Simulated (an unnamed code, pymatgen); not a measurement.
# Indexing a powder pattern

The list is the powder pattern of one crystalline phase, taken with neutrons of λ = 2.52 Å. It contains Lu, Si and Be. Its calculated density is 6.65 g/cm³.

Calculated pattern (pymatgen): kinematic powder neutron diffraction, constant wavelength, bound coherent scattering lengths of natural elements, Lorentz factor 1/(sin² θ cos θ), nuclear scattering alone, no thermal factor. Listed are lines of intensity 1 or more between 10° and 120°.

```
 2θ (°)   d (Å)      I
 18.342  7.9054   13.7
 37.177  3.9527    1.8
 40.116  3.6738    2.5
 48.461  3.0701    2.0
 53.134  2.8173   23.1
 55.395  2.7108   50.9
 62.206  2.4391  100.0
 62.619  2.4246   67.0
 69.762  2.2033   32.9
 74.747  2.0757   23.5
 77.720  2.0082   65.7
 80.684  1.9464    2.1
 83.698  1.8886   60.7
 86.620  1.8369    2.0
 90.558  1.7733   50.9
 91.293  1.7621    1.6
 92.394  1.7458   31.7
 97.134  1.6806    1.6
104.560  1.5929   45.1
106.875  1.5687   21.5
109.112  1.5466   80.3
116.629  1.4807   17.3
117.839  1.4712    9.7
```

Find the lattice, the cell and the symmetry.

The lines index on orthorhombic axes, where 1/d² = h²/a² + k²/b² + l²/c². Least squares over the listed lines gives 1/a² = 0.070093, 1/b² = 0.004000 and 1/c² = 0.061989 Å⁻².

| 2θ (°) | 1/d² obs | hkl | 1/d² calc |
| --- | --- | --- | --- |
| 18.342 | 0.01600 | 020 | 0.01600 |
| 37.177 | 0.06400 | 040 | 0.06400 |
| 40.116 | 0.07409 | 110 | 0.07409 |
| 48.461 | 0.10609 | 130 | 0.10609 |
| 53.134 | 0.12599 | 041 | 0.12599 |
| 55.395 | 0.13608 | 111 | 0.13608 |
| 62.206 | 0.16809 | 131 | 0.16808 |
| 62.619 | 0.17010 | 150 | 0.17010 |
| 69.762 | 0.20600 | 061 | 0.20600 |
| 74.747 | 0.23209 | 151 | 0.23209 |
| 77.720 | 0.24796 | 002 | 0.24796 |
| 80.684 | 0.26396 | 022 | 0.26396 |
| 83.698 | 0.28037 | 200 | 0.28037 |
| 86.620 | 0.29637 | 220 | 0.29637 |
| 90.558 | 0.31801 | 081 | 0.31801 |
| 91.293 | 0.32205 | 112 | 0.32205 |
| 92.394 | 0.32810 | 171 | 0.32809 |
| 97.134 | 0.35405 | 132 | 0.35405 |
| 104.560 | 0.39411 | 190 | 0.39411 |
| 106.875 | 0.40636 | 241 | 0.40636 |
| 109.112 | 0.41806 | 152 | 0.41806 |
| 116.629 | 0.45610 | 191 | 0.45610 |
| 117.839 | 0.46201 | 0 10 1 | 0.46201 |

Cell: a = 3.7771 Å, b = 15.8109 Å, c = 4.0164 Å; volume 239.9 Å³. The axes may be named in another order, which changes the symbols below.

All indices obey h+k=2n, so the lattice is C-centred (C). Further conditions: h0l: l=2n (conditions on zones mark glide planes, those on rows screw axes). Absences alone leave Cmc2_1, C2cm and Cmcm; intensities must choose among them.

The cell's mass is ρV/1.6605 = 961 u, which 4 × LuBeSi2 (240.15 u each) matches.

Structure used (LuBeSi₂, Cmcm (no. 63)):

| site | atom | x | y | z |
| --- | --- | --- | --- | --- |
| 4c | Lu | 0 | 0.8963 | 3/4 |
| 4c | Si | 0 | 0.7477 | 1/4 |
| 4c | Si | 0 | 0.5372 | 3/4 |
| 4c | Be | 1/2 | 0.8259 | 1/4 |

A made-up structure: cell and coordinates come from a PBEsol relaxation of a made-up starting structure.

Wall times of the underlying runs (LuBeSi2), all on 4 threads of Intel Xeon Platinum 8581C at 2.30GHz (Emerald Rapids), shared host:

| program | run | level | atoms | k-mesh | cutoff | wall time |
| --- | --- | --- | --- | --- | --- | --- |
| pymatgen | neutron powder pattern | – | – | – | – | 0.92 s |
| unnamed code | cell relaxation | PBEsol | 8 | 7×7×7 | 420 eV | 23 s |

[Logs are printed without paths, hosts, clocks, repeated set-up lines and the standing remarks that a program may print on its own settings, such as how far it seeks lower states.]

[A formula made up here can match a known compound.]
